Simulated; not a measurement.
## Photoemission of C(111) with CHF2 on 25 % of the top atoms and H on the rest

Wanted: the XPS lines and the band structure of C(111) with CHF2 on 25 % of the top atoms and H on the rest.

Program: an electronic-structure code. Level of theory: DFT, PBE, plane-wave PAW, default files, scalar-relativistic, in the first sound run; inputs show where later runs differ. Results are calculated unless marked as measured.

**1. Starting point**

The cell holds 35 atoms: 2 F, 8 H and 25 C. Its edges and angles: a = 5.044 Å, b = 5.044 Å, c = 21.668 Å, α = 90.0°, β = 90.0°, γ = 60.0°. It derives from C. How the cell was made: terminated face; group: CHF2; share of top atoms: 0.25; rest: H; oxygen in back bonds: 0; lower face: H. Regions: ad, 7 atoms (1 C, 2 F and 4 H); L1, 4 atoms (4 C); L2, 4 atoms (4 C); L3, 4 atoms (4 C); mid, 4 atoms (4 C); rest, 12 atoms (8 C and 4 H). Vacuum lies along c.

**2. Layer-resolved bands, DOS and potential**

The main run: bands along the zone's path, each state's share in the top and middle regions, the DOS and the planar potential. The cell holds 4 small cells, so the bands are unfolded.

input.yaml reads:

```yaml
crystal:
  lattice:
    - [5.044499777, 0.0, 0.0]
    - [2.5222498885, 4.3686649563, 0.0]
    - [0.0, 0.0, 21.6679089229]
  atoms:
    - { symbol: F, position: [0.1599767439, 0.1079060658, 0.6936189566] }
    - { symbol: F, position: [0.7322221964, 0.1074184199, 0.6936328311] }
    - { symbol: H, position: [0.1325232853, 0.7354419283, 0.6785600171] }
    - { symbol: C, position: [0.0125050967, -0.0249603427, 0.6639556111] }
    - { symbol: H, position: [0.5021052401, -0.0042841598, 0.6361623886] }
    - { symbol: H, position: [-0.002975867, 0.4990375348, 0.6373383389] }
    - { symbol: H, position: [0.5039439976, 0.4989580391, 0.6373386502] }
    - { symbol: C, position: [-0.0007987698, 0.0015869683, 0.5906740704] }
    - { symbol: C, position: [0.5005660121, -0.0011782183, 0.586180643] }
    - { symbol: C, position: [-0.0003748854, 0.5005406041, 0.5868390754] }
    - { symbol: C, position: [0.4998212662, 0.5005185198, 0.5868399552] }
    - { symbol: C, position: [0.8332603908, 0.3334437041, 0.5652245319] }
    - { symbol: C, position: [0.3334412554, 0.3330998988, 0.5642176315] }
    - { symbol: C, position: [0.8335664901, 0.8335371605, 0.5647991911] }
    - { symbol: C, position: [0.3328851344, 0.8335119508, 0.5647991145] }
    - { symbol: C, position: [0.8341969607, 0.33160087, 0.4933660377] }
    - { symbol: C, position: [0.3331896437, 0.3336003792, 0.4928991728] }
    - { symbol: C, position: [0.8347420319, 0.8340927264, 0.4932071565] }
    - { symbol: C, position: [0.3311565052, 0.834085892, 0.4932086653] }
    - { symbol: C, position: [0.1665239324, 0.1666352441, 0.4693169242] }
    - { symbol: C, position: [0.6668274021, 0.1666430342, 0.4693172375] }
    - { symbol: C, position: [0.1666237059, 0.6667438397, 0.4691727093] }
    - { symbol: C, position: [0.6666687878, 0.6666497695, 0.4698485458] }
    - { symbol: C, position: [0.166666667, 0.166666667, 0.398047275] }
    - { symbol: C, position: [0.666666667, 0.166666667, 0.398047275] }
    - { symbol: C, position: [0.166666667, 0.666666667, 0.398047275] }
    - { symbol: C, position: [0.666666667, 0.666666667, 0.398047275] }
    - { symbol: C, position: [0.0, 0.0, 0.374286233] }
    - { symbol: C, position: [0.5, 0.0, 0.374286233] }
    - { symbol: C, position: [0.0, 0.5, 0.374286233] }
    - { symbol: C, position: [0.5, 0.5, 0.374286233] }
    - { symbol: H, position: [0.0, 0.0, 0.323058401] }
    - { symbol: H, position: [0.5, 0.0, 0.323058401] }
    - { symbol: H, position: [0.0, 0.5, 0.323058401] }
    - { symbol: H, position: [0.5, 0.5, 0.323058401] }
kpoints:
  mp_grid: { grid: [6, 6, 1] }
scf:
  occupations: { method: fermi_dirac, width: 0.02 }
  n_extra_bands: 25
hamiltonian:
  xc: pbe
  pseudopotentials: { kind: paw }
output:
  forces: true
  write_potential: true
  volumetric_format: []
  dos:
    projected:
      site_lists:
        adsorbate: [3, 0, 1, 2, 4, 5, 6]
        layer_1: [7, 8, 9, 10]
        layer_2: [11, 12, 13, 14]
        layer_3: [15, 16, 17, 18]
        middle: [19, 20, 21, 22]
        other_layers: [23, 24, 25, 26, 27, 28, 29, 30, 31, 32, 33, 34]
    de: 0.05
    e_range: [-30, 12]
    method: { smearing: { sigma: 0.12, scheme: gaussian } }
  eigenstates:
    kpoints:
      - [0.33333333, -0.33333333, 0.0]
      - [0.25, -0.375, 0.0]
      - [0.16666667, -0.41666667, 0.0]
      - [0.08333333, -0.45833333, 0.0]
      - [0.0, 0.5, 0.0]
      - [-0.08333333, 0.45833333, 0.0]
      # [... 29 more points ...]
      - [0.25, 0.5, 0.0]
      - [0.29166667, -0.41666667, 0.0]
    e_range: [-8.0, 6.0]
    unfold:
      supercell_matrix: [[2, 0, 0], [0, 2, 0], [0, 0, 1]]
      layers:
        axis: 3
        edges: [0.138454, 0.426097, 0.426197, 0.573703, 0.573803, 0.878234]
efield:
  axis: 3
  dipole_correction: true
```

On the command line:

```sh
> dft run input.yaml --threads 4 --pin off --max-ram 11264MiB --backend cpu --events-out ev --progress --plain --runs-dir out
```

Numbers of over 12 decimals in the logs are rounded to 6 here.

What it wrote:

```text
scf.n_extra_bands = 25 over 61 filled bands (N_el = 122.0): the run solves 86 bands
Engine: dft, aarch64-unknown-linux-gnu
Pseudopotentials: kind: paw
Pseudopotential: F, paw, valence charge 7, recommended cutoff 420 eV (normal), F.paw
Pseudopotential: H, paw, valence charge 1, recommended cutoff 420 eV (normal), H.paw
Pseudopotential: C, paw, valence charge 4, recommended cutoff 420 eV (normal), C.paw
Functional definition: PBE
  parameter kappa = 0.804
  parameter beta = 0.066725
  exchange = pbe_x(kappa = kappa, mu = beta*pi^2/3)
  correlation = pbe_c(beta = beta)
Crystal: 35 atoms, lattice volume = 477.512 Å³
Basis set: ecut = 420 eV, 9415 PW (Γ), exchange–correlation on 72×72×300 points (8 copies of the dense FFT grid, shifted against one another)
Bands: 86, of which v1, the nominal top of the filled ones, is band 61 counted from 1 (60 counted from 0)
Symmetry: 1 space group operations
Space group: P1 (ITA 1), of the structure as read, at distance tolerance 7.8e-5 Å
k-points: 20 of 36 (time reversal used)
Non-local potential: F, projectors of the file, l = 0: 2, l = 1: 2, l = 2: 1
Non-local potential: H, projectors of the file, l = 0: 2, l = 1: 1
Non-local potential: C, projectors of the file, l = 0: 2, l = 1: 2, l = 2: 1
PAW form: soft (Blöchl's): semilocal exchange-correlation on the pseudo side does not see the compensation charge
PAW one-centre angular grid: F, 110 points (default); XC on 64 Gauss nodes
PAW one-centre angular grid: H, 110 points (default); XC on 64 Gauss nodes
PAW one-centre angular grid: C, 110 points (default); XC on 64 Gauss nodes
Initial density: superposition of atomic densities (neutral atoms: chi_scale 0, normalization atom), corrected by the library's trained network
Initial wavefunctions: pseudopotential atomic-orbital guess
Functional: x = pbe(κ = 0.804, μ = 0.219515), c = pbe(β = 0.066725)
SCF iter   1: F=—  HF=-8014.495447 eV  |F-HF|=—  |Δ(HF+E_count)|=         —  Δρ=3.76e-3  dr2=1.35e-1  ethr=1.77e-3  p=-0.063 e·Å  D=-2.37e-2 V/Å  ΔV_dip=0.51 eV  dr2_dipole=1.27e-2  V_vac-E_F(+/−)=3.39/2.88 eV  ⟨swp⟩=15.8  Hψ=14086  notcnv=0  defer=159
efield: sawtooth ramp at fractional position 0.9583 (placed from the atoms, in the widest stretch of the axis that holds none; the zero of the levels goes with the place), width 0.1000; the density the first Hamiltonian is built on has a dipole p = -0.063 e·Å; the dipole correction subtracts the counter field D = -2.37e-2 V/Å, which shifts the + side's vacuum level by +0.51 eV against the − side's; the planar-averaged density in the ramp window peaks in size at 1.3e-4 e/Å³
preconditioner: auto → Resta (q_TF=auto, 2.173 Å⁻¹)  ε∞=2.4  [insulator: Δε(μ)=3.352 eV  Ē_g=15.826 eV  σ=0.020 eV  W_gap=1.00  n_scr=80 (ndim 8)  ℏωp=18.8 eV  f_vac=0.547  D(μ)=0.00/eV (n_scr^D=0)  ε∞_Penn≈2.4  vacuum switching on, ρ_ref=1.8e-2 e/Å³]
SCF iter   2: F=—  HF=-8014.474602 eV  |F-HF|=—  |Δ(HF+E_count)|=   2.08e-2  Δρ=2.39e-3  dr2=2.14e-2  ethr=1.11e-4  p=-0.139 e·Å  D=-5.25e-2 V/Å  ΔV_dip=1.14 eV  dr2_dipole=3.47e-4  V_vac-E_F(+/−)=3.62/2.48 eV  ⟨swp⟩=3.2  Hψ=2974  notcnv=0  defer=403
SCF iter   3: F=—  HF=-8014.474933 eV  |F-HF|=—  |Δ(HF+E_count)|=   3.30e-4  Δρ=1.04e-3  dr2=4.17e-3  ethr=1.75e-5  p=-0.139 e·Å  D=-5.27e-2 V/Å  ΔV_dip=1.14 eV  dr2_dipole=9.49e-5  V_vac-E_F(+/−)=3.53/2.38 eV  ⟨swp⟩=3.2  Hψ=2325  notcnv=0  defer=403
SCF iter   4: F=—  HF=-8014.475879 eV  |F-HF|=—  |Δ(HF+E_count)|=   9.46e-4  Δρ=1.82e-4  dr2=3.07e-4  ethr=3.42e-6  p=-0.155 e·Å  D=-5.88e-2 V/Å  ΔV_dip=1.27 eV  dr2_dipole=4.80e-5  V_vac-E_F(+/−)=3.53/2.26 eV  ⟨swp⟩=3.8  Hψ=2560  notcnv=0  defer=403
SCF iter   5: F=—  HF=-8014.475856 eV  |F-HF|=—  |Δ(HF+E_count)|=   2.27e-5  Δρ=7.41e-5  dr2=2.79e-5  ethr=2.52e-7  p=-0.152 e·Å  D=-5.76e-2 V/Å  ΔV_dip=1.25 eV  dr2_dipole=3.26e-6  V_vac-E_F(+/−)=3.50/2.25 eV  ⟨swp⟩=3.1  Hψ=2772  notcnv=0  defer=403
SCF iter   6: F=—  HF=-8014.475719 eV  |F-HF|=—  |Δ(HF+E_count)|=   1.37e-4  Δρ=2.73e-5  dr2=3.22e-6  ethr=2.28e-8  p=-0.153 e·Å  D=-5.79e-2 V/Å  ΔV_dip=1.26 eV  dr2_dipole=1.13e-7  V_vac-E_F(+/−)=3.51/2.25 eV  ⟨swp⟩=2.1  Hψ=2754  notcnv=0  defer=403
SCF iter   7: F=—  HF=-8014.475720 eV  |F-HF|=—  |Δ(HF+E_count)|=   5.63e-7  Δρ=7.05e-6  dr2=1.48e-7  ethr=2.64e-9  p=-0.153 e·Å  D=-5.79e-2 V/Å  ΔV_dip=1.25 eV  dr2_dipole=1.31e-9  V_vac-E_F(+/−)=3.51/2.25 eV  ⟨swp⟩=2.0  Hψ=2537  notcnv=0  defer=403
SCF iter   8: F=-8014.475720 eV  HF=-8014.475720 eV  |F-HF|=1.73e-8  |Δ(HF+E_count)|=   9.19e-8  Δρ=3.31e-6  dr2=3.44e-8  ethr=8.20e-11  p=-0.153 e·Å  D=-5.79e-2 V/Å  ΔV_dip=1.25 eV  dr2_dipole=6.81e-11  V_vac-E_F(+/−)=3.51/2.25 eV  ⟨swp⟩=29.9  Hψ=19632  notcnv=0
SCF 1 converged in 8 iterations: F = -8014.475720 eV  dr2 = 3.44e-8
  greatest PAW one-centre occupation: 0.933 electrons in one spin orbital (limit 2), on the F atom at site 0 (counted from 0), in its partial waves of l = 0
NSCF: frozen V_eff on 37 k-points
efield: sawtooth ramp at fractional position 0.9583 (kept from the solve that this one continues, or follows in the run), width 0.1000; the density the first Hamiltonian is built on has a dipole p = -0.153 e·Å; the dipole correction subtracts the counter field D = -5.79e-2 V/Å, which shifts the + side's vacuum level by +1.25 eV against the − side's; the planar-averaged density in the ramp window peaks in size at 3.6e-6 e/Å³
WARN: The output density's exchange-correlation potential varies sharply where the density is thin. Do not read a vacuum level from v_tot or v_xc, or from such a field of the output density. On a cell that repeats whose density bears no net charge and no dipole along the vacuum's axis use v_es (v_loc + v_h of the components); under efield.dipole_correction with no amplitude use v_es + v_field, which holds any externa [...]
SCF converged after 8 iterations
Free energy (F): -8014.475720 eV
Harris-Foulkes:  -8014.475720 eV  (|F-HF|=1.73e-8)
Internal energy: -8014.475720 eV  (E = F + TS)
E sigma→0 (E₀):  -8014.475720 eV
Fermi energy:    2.916837 eV
Dipole field:    D = -0.057875 V/Å  (p = -0.152726 e·Å, saw-weighted, corrected)
Work function:   Φ+ = 3.5069 eV   Φ− = 2.2532 eV
Levels:          The Fermi level and band energies are counted from a zero that moves with the ramp; work functions are not
--- Per-component energies (eV) ---
  E_band       = -899.151859
  E_kinetic    = 2824.809836
  E_local      = -88022.009270  (includes V_loc(G=0)·N_el)
  E_nonlocal   = 827.648804
  E_hartree    = 42789.671056
  E_xc         = -1446.715303
  E_vxc        = -1805.352438  (∫ρ·V_xc dr)
  E_paw        = -2885.994509  (= ΣΔE_a)
  E_vpaw       = -304.127821  (= ΣTr[D̂ρ^β])
  E_aug_tail   = -0.006673  (compensation charges beyond the density's cutoff)
  E_efield     = 0.004420  (sawtooth field / dipole correction)
  E_vefield    = 0.544350  (∫n·V_field dr)
  E_ewald      = 37898.115921
  E_smearing   = -0.000000  (= −TS)
  E_closure    = 0.000000  (closes the sum)
  Σ components = -8014.475720   (vs F -8014.475720, Δ=0.00e0)
--- Forces (eV/Å), atoms counted from 1 ---
  atom   1  F      0.00066052     0.00024362     0.00152869
  atom   2  F     -0.00043812     0.00057041     0.00037635
  atom   3  H     -0.00053028    -0.00223332    -0.00105582
  atom   4  C      0.00040271     0.00224613    -0.00324270
  atom   5  H      0.00029371    -0.00148373    -0.00077181
  atom   6  H     -0.00034196     0.00063042     0.00146567
  atom   7  H      0.00100799     0.00073960     0.00266260
  atom   8  C     -0.00164866    -0.00078039    -0.00097552
  atom   9  C      0.00134977    -0.00259892     0.00294808
  atom  10  C     -0.00143368     0.00387674     0.00014688
  atom  11  C      0.00131792     0.00303549    -0.00072239
  atom  12  C      0.00285564    -0.00460815     0.00076219
  atom  13  C     -0.00210935    -0.00136171     0.00033473
  atom  14  C      0.00120882    -0.00076459    -0.00040539
  atom  15  C     -0.00129581     0.00215792     0.00001291
  atom  16  C     -0.00099625     0.00017995    -0.00093555
  atom  17  C      0.00093169    -0.00029140    -0.00456372
  atom  18  C      0.00007864    -0.00002638     0.00119254
  atom  19  C     -0.00039171    -0.00079985    -0.00021809
  atom  20  C     -0.00109733    -0.00009138     0.00057664
  atom  21  C      0.00098190    -0.00096106    -0.00059069
  atom  22  C     -0.00046536     0.00143016    -0.00010451
  atom  23  C      0.00063257    -0.00007499     0.00114938
  atom  24  C     -0.03587445    -0.00578341    -0.92597554
  atom  25  C      0.03544556    -0.00532498    -0.92589138
  atom  26  C     -0.00011914     0.02213697    -0.98174632
  atom  27  C     -0.00034189    -0.00938119    -0.73114434
  atom  28  C     -0.00003057     0.00003440     0.74066800
  atom  29  C      0.00003055     0.00150152     0.80760328
  atom  30  C      0.00214525    -0.00101932     0.78934846
  atom  31  C     -0.00214563    -0.00106522     0.78912070
  atom  32  H     -0.00002220     0.00061238     0.10760526
  atom  33  H     -0.00001782    -0.00417067     0.11087903
  atom  34  H     -0.00489272     0.00176370     0.11010231
  atom  35  H      0.00484881     0.00179549     0.11006888
  max |Σ_I F_I| component: 2.09e-4 eV/Å
--- Band table (eV; the first three rows and the last of 20) ---
  k-point 0: bands = [... 57 lower, 0.3839, 0.3861, 1.4449, 1.4461, 4.3743, 5.3893, 5.9878, 6.5306, ... 21 higher]
  k-point 1: bands = [... 57 lower, 0.0748, 0.2179, 0.7338, 1.1865, 4.5371, 5.5590, 6.1698, 6.5729, ... 21 higher]
  k-point 2: bands = [... 57 lower, -0.8949, -0.6652, 0.0325, 0.5312, 5.0157, 6.0045, 6.5513, 6.6834, ... 21 higher]
  k-point 19: bands = [... 57 lower, -0.4142, -0.3539, -0.2568, -0.2148, 5.7511, 5.7699, 6.1161, 6.6853, ... 21 higher]
```

Elapsed: 2.5 min, on 4 threads of Arm Neoverse V1, shared host; peak memory 2.1 GiB; 9.7 min of CPU time.

This step gave:

| Property | Result |
| --- | --- |
| free energy | -8014.4757 eV |
| Fermi energy | 2.917 eV |
| symmetry operations | 1 |
| gap on the k-mesh | 2.928 eV |
| zero of energy | valence-band maximum |
| share of occupied states in no projected shell | 0.0039 of the occupied states in the window |
| ionisation potential, upper face | 4.978 eV |
| upper vacuum level less the lowest empty level (Kohn–Sham affinity) | 2.049 eV |
| ionisation potential, lower face | 3.724 eV |

A(k,E), total over k along the path and E. Zero: valence-band maximum.

Values in eV⁻¹, 12 rows by 16 columns, each cell a mean:
```
1.0 1.2 0.8 1.6 2.2 2.1 2.8 2.5 1.6 1.8 1.5 1.7 1.4 1.2 0.9 1.0
0.3 0.5 0.9 0.6 1.1 1.2 1.1 1.1 1.3 1.3 1.4 1.2 1.5 0.7 0.3 0.2
0.1 0.1 0.1 0.8 0.9 1.1 1.4 1.4 0.9 1.1 0.7 0.3 0.2 0.1 0.1 0.1
0.0 0.0 0.0 0.0 0.4 0.9 0.9 0.9 0.8 0.1 0.0 0.0 0.0 0.0 0.0 0.0
0.0 0.0 0.0 0.0 0.0 0.1 0.1 0.1 0.0 0.0 0.0 0.0 0.0 0.0 0.0 0.0
0.0 0.0 0.0 0.0 0.0 0.0 0.1 0.1 0.0 0.0 0.0 0.0 0.0 0.0 0.0 0.0
0.0 0.0 0.0 0.0 0.1 0.8 1.7 1.5 0.3 0.0 0.0 0.0 0.0 0.0 0.0 0.0
0.0 0.0 0.0 0.5 1.0 2.2 2.5 2.5 1.8 1.1 0.1 0.1 0.0 0.0 0.0 0.0
0.0 0.1 0.7 0.5 1.5 2.0 1.7 1.8 1.8 1.1 1.6 1.2 0.6 0.2 0.1 0.0
0.3 0.9 0.6 1.8 2.0 1.4 0.6 0.8 1.8 1.8 1.3 1.0 1.3 1.6 0.9 0.2
2.4 1.5 1.6 1.7 1.7 0.6 0.6 0.5 1.1 1.5 1.5 1.7 1.7 1.3 1.2 2.2
1.4 1.3 1.8 1.6 1.3 0.7 0.5 0.5 0.8 1.4 1.2 1.6 1.7 1.9 2.4 1.6
```
Columns: k along the path (Å⁻¹) from 0 to 3.93; rows upwards: E (eV) from -6.23 to 7.17.

A(k,E), top over k along the path and E. Zero: valence-band maximum.

Ten even steps from '0' (0.00 eV⁻¹) to '9' (1.08 eV⁻¹), each cell a mean:
```
434333686558886436655555422224
221111246433333474332221222333
112211112354445522322223221101
233455521222221223333333322232
000000146631113664321000000000
000000000157885200000000000000
000000000000000000000000000000
000000000000000000000000000000
000000000000000000000000000000
000000000000000000000000000000
000000000000000000000000000000
000000000001320000000000000000
000000000022122100000000000000
000000012257996321000000000000
000000212443224534300000000000
000012013433233332243000000000
000210032231112432212444310000
112112656542223455453111233211
132334344322222343434544213431
766455433123442224234467863346
776668676543224466666543356677
643453653333333335543565668766
```
Columns: k along the path (Å⁻¹) from 0 to 3.93; rows upwards: E (eV) from -6.23 to 7.17.

A(k,E), middle over k along the path and E. Zero: valence-band maximum.

Ten even steps from '_' (0.00 eV⁻¹) to '@' (1.68 eV⁻¹), each cell a mean:
```
::::--......--==++++**@@@@@@**..__..::::::::::::::........::
______..________....::..::::::----::..__::--::..----......__
__________________________________::--::::::++**==..________
______________________________________..::::......__________
____________________________________________________________
____________________________________________________________
____________________________________________________________
____________________________________________________________
____________________________________________________________
____________________________________________________________
____________________________________________________________
______________________--##++..______________________________
__________________..++++::--**==____________________________
______________..====****%%##**++++::________________________
____________--::--**==--++--======**++..____________________
________..--__::==++++@@##@@%%==::..--##++..________________
______--::____==--::**..__..--**++....__--######++::________
____::..__..++++++++--..____::--**##::::..__....--++==::____
..--::::::========++__________==----##--::::::::....--==--..
@@**==::--++==::==..____________::::--++++::....::......==@@
::--::--==--::----..__________..==..::::--******--::::::++--
......::::..::==::________________==..::..::--::==++**++....
```
Columns: k along the path (Å⁻¹) from 0 to 3.93; rows upwards: E (eV) from -6.23 to 7.17.

A(k,E), bottom over k along the path and E. Zero: valence-band maximum.

Ten even steps from '0' (0.00 eV⁻¹) to '9' (1.62 eV⁻¹), each cell a mean:
```
325311324435553112333454322223
000340021122222222113532221110
000034001111111112224222200000
000004600110001210152100000000
000000250001221002610000000000
000000027200000055000000000000
000000000575456720000000000000
000000000001321000000000000000
000000000000000000000000000000
000000000000000000000000000000
000000000000000000000000000000
000000000002540000000000000000
000000000034134200000000000000
000000012357995331000000000000
000000112553225523300000000000
000011013432123332243000000000
000110042220001332202444310000
001101534421001234343101232100
121224333200111142323444212331
753133331000000013212222431136
322333232100000111211222234344
111331320000000002221222235411
```
Columns: k along the path (Å⁻¹) from 0 to 3.93; rows upwards: E (eV) from -6.23 to 7.17.

(Continued in part 2 of 3.)

[Logs are printed without paths, hosts, clocks, repeated set-up lines and the standing remarks that a program may print on its own settings, such as how far it seeks lower states.]

[Hosts, paths, dates, database ids (printed as entryN), source tags and the programs' standing remarks are cut or masked in the printed files.]

[Maps of the electrostatic potential energy from the program leave out the sawtooth potential of an applied field or a dipole correction, so their vacuum need not be flat; work functions include it.]
